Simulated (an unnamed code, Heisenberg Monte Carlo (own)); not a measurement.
**Au/1 ML Cr on Au(111), hcp site, 2 substrate layers, relaxed: the spin model worked by hand**

Task: from a short table of exchange couplings for Au/1 ML Cr on Au(111), hcp site, 2 substrate layers, relaxed, derive the molecular field and what follows from it.

Program: the unnamed code. Level of theory: LDA; plane-wave spin-polarised DFT, collinear, PAW, exchange couplings from one run's states; PAW set soft_1. Results are calculated unless marked as measured.

In doubt: couplings from runs with rigid moments are approximate, which bears on exchange couplings and what follows from them.

## 1. The structure

The cell holds 8 atoms: 6 Au and 2 Cr. Cell: a = 2.878 Å, b = 5.756 Å, c = 20.654 Å, α = 90.0°, β = 90.0°, γ = 120.0°. Relaxed from a cell built as: pseudomorphic film on a typed substrate lattice, hard-sphere layer spacings, unrelaxed, 14 A of vacuum. Vacuum lies along c.

## 2. What the run gave

The input, input.yaml:

```yaml
crystal:
  lattice:
    - [2.87792491, -2.9e-07, 0.0]
    - [-2.8779244, 4.98471244, 0.0]
    - [0.0, 0.0, 20.654204]
  atoms:
    - { symbol: Au, position: [0.0, 0.0, 0.34149349] }
    - { symbol: Au, position: [0.0, 0.5, 0.34149349] }
    - { symbol: Au, position: [0.66666667, 0.166666665, 0.45639924] }
    - { symbol: Au, position: [0.66666667, 0.666666665, 0.45639924] }
    - { symbol: Cr, position: [0.0, 0.0, 0.55615042], spin: 2.9 }
    - { symbol: Cr, position: [0.0, 0.5, 0.55615042], spin: -2.9 }
    - { symbol: Au, position: [0.66666667, 0.166666665, 0.65552485] }
    - { symbol: Au, position: [0.66666667, 0.666666665, 0.65552485] }
magnetization:
  spin_polarized: true
kpoints:
  mp_grid: { grid: [18, 9, 1] }
  band_path:
    path:
      - [0.0, 0.0, 0.0]
      - [-0.5, 0.5, 0.0]
      - [-0.5000000004, 4.0e-10, 0.0]
      - [-4.0e-10, -0.4999999996, 0.0]
      - [0.0, 0.0, 0.0]
    npoints: 11
hamiltonian:
  xc: lda
  pseudopotentials: { kind: paw, paw: { folder: soft_1 }, xc_functional: pbe }
scf:
  occupations: { method: fermi_dirac, width: 0.15 }
  lower_state_search: "off"
output:
  write_bands: true
  eigenstates:
    nscf_kmesh: { grid: [28, 14, 1] }
    top_band: c142
    exchange_couplings: { magnetic: [{ species: Cr }], moments: rigid }
checkpoint:
  read: ground.run
```

Launch:

```
> dft run input.yaml --threads 4 --pin off --max-ram 8192MiB --backend cpu --events-out ev --progress --plain --runs-dir out
```

Numbers of over 12 decimals in the logs are rounded to 6 here.

Log:

```text
[...]
k-point 0 ↑: bands = [... 67 lower, 4.3948, 4.6265, 5.0198, 5.3743, 5.4261, 5.8753, 6.0151, 6.0358, ... 16 higher]
  k-point 1 ↑: bands = [... 67 lower, 4.1595, 4.4231, 5.0350, 5.1134, 5.2820, 5.4358, 5.9017, 6.1181, ... 16 higher]
  k-point 2 ↑: bands = [... 67 lower, 3.7272, 4.2080, 4.5249, 5.0754, 5.2890, 5.4572, 5.6672, 6.1330, ... 16 higher]
  k-point 49 ↓: bands = [... 67 lower, 4.9618, 5.1117, 5.6838, 5.9607, 6.2114, 6.6192, 6.8857, 6.9888, ... 16 higher]
[key lines of the parts left out:]
SCF converged after 3 iterations
Magnetization: -0.0000 μB (71.0000 up, 71.0000 down)
Free energy (F): -83840.860185 eV
Fermi energy:    5.583188 eV
```

Elapsed: 10 min, on 4 threads of AMD EPYC 9R14 (Zen 4), shared host; peak memory 6.3 GiB.

This run about the antiferromagnetic state, at rigid moments, gave the couplings below. The convention is E = −Σ J_ij e_i·e_j over ordered pairs of unit vectors, so every pair counts twice and J > 0 favours parallel moments. The Cr atoms that carry the moments see the same couplings, so one of them stands for all; s is +1 for neighbours whose moment is parallel in this state and −1 for opposed ones.

```
distance (Å)  neighbours z   s  J (meV)
        2.88             4  -1    -33.1
        2.88             2  +1    -31.7
        4.98             2  +1    -1.32
        4.98             4  -1   -0.852
        5.76             4  +1     4.32
        5.76             2  +1     4.76
```

Shells beyond 5.76 Å are left out: from this cut on the running sum stays, over the next shells, within 2.5 % of the sum out to 8.6 Å, so closeness to the program's value is partly built in; the exercise shows the formula.

## 3. The molecular field

Replace the neighbours of one spin by their thermal mean, ⟨e_j⟩ = s_j m ẑ. Since each pair enters the energy twice, the spin feels E = −h e_z with h = 2 J₀ m and J₀ = Σ z s J. A classical unit vector in this field has m = L(h/k_BT), and the Langevin function starts as L(x) ≈ x/3. A solution with m ≠ 0 first appears where 2 J₀/(3 k_BT) = 1.

| distance (Å) | z × s × J | term (meV) | running J₀ (meV) | 2 J₀/3k_B (K) |
| --- | --- | --- | --- | --- |
| 2.88 | 4 × (-1) × (-33.1) | 132 | 132 | 1024 |
| 2.88 | 2 × (+1) × (-31.7) | -63.4 | 69 | 534 |
| 4.98 | 2 × (+1) × (-1.32) | -2.64 | 66.4 | 513 |
| 4.98 | 4 × (-1) × (-0.852) | 3.41 | 69.8 | 540 |
| 5.76 | 4 × (+1) × (4.32) | 17.3 | 87.0 | 673 |
| 5.76 | 2 × (+1) × (4.76) | 9.52 | 96.6 | 747 |

With k_B = 0.08617 meV/K: T = 2 × 96.57 / (3 × 0.08617) = 747 K. The program, summing all shells, gives 747 K.

## 4. A check against total energies

The energy of a collinear order is −Σ z s J a spin, with the signs s of that order. Summed by program over every pair out to 8.6 Å, against the free energies of self-consistent runs at a smearing of 0.15 eV (meV a magnetic atom, above «antiferro q=(0,1/2,0) +−»; q in fractions of the reciprocal vectors of the smallest cell):

| typed order | from the couplings | self-consistent | largest moment (μB) |
| --- | --- | --- | --- |
| ferro + | 274 | 287 | 1.83 |

## 5. Outcome

* J₀ from the table: 96.6 meV
* mean-field temperature by hand: 747 K
* mean-field temperature of the program: 747 K

The table gives J₀ = 96.6 meV and a mean-field temperature of 747 K, 0.039 % from the program's value. Summed by distance, the neighbours at 2.88 Å support the order most, with 69 meV. The negative terms, 2 of 6, work against the order and lower J₀ by 66.0 meV together. The couplings miss the energies of the other orders by up to 5 %; leaving out the last 1 Å of pairs moves the sums by up to 1.24 meV.

Caveats: Isotropic couplings in fewer than three dimensions give no order above 0 K, so the mean-field number is a scale of the couplings and no transition. Couplings at another state differ pair by pair by 29 % of their summed size (both at rigid moments), so a Heisenberg model is only rough here. In sibling runs with other settings (the functional; 1 of 1 at rigid moments) this order has 1010 K in mean field. This exercise is set only for crystals whose listed pairs give the program's mean-field value within 4 %, so that agreement is no test of the method. Temperatures are for classical spins of fixed length. Couplings at rigid moments can miss size and sign. The program's own search for lower states was off in the run that this rests on.

[Logs and program files are shortened in this print: banners, set-up blocks, solver, clock and traceback lines can be left out without a mark of their own.]

[Logs are printed without paths, hosts, clocks, repeated set-up lines and the standing remarks that a program may print on its own settings, such as how far it seeks lower states.]

[Hosts, paths, dates, database ids (printed as entryN), source tags and the programs' standing remarks are cut or masked in the printed files.]

[Where a cell is said to come from a database of computed structures, the database is the Materials Project.]
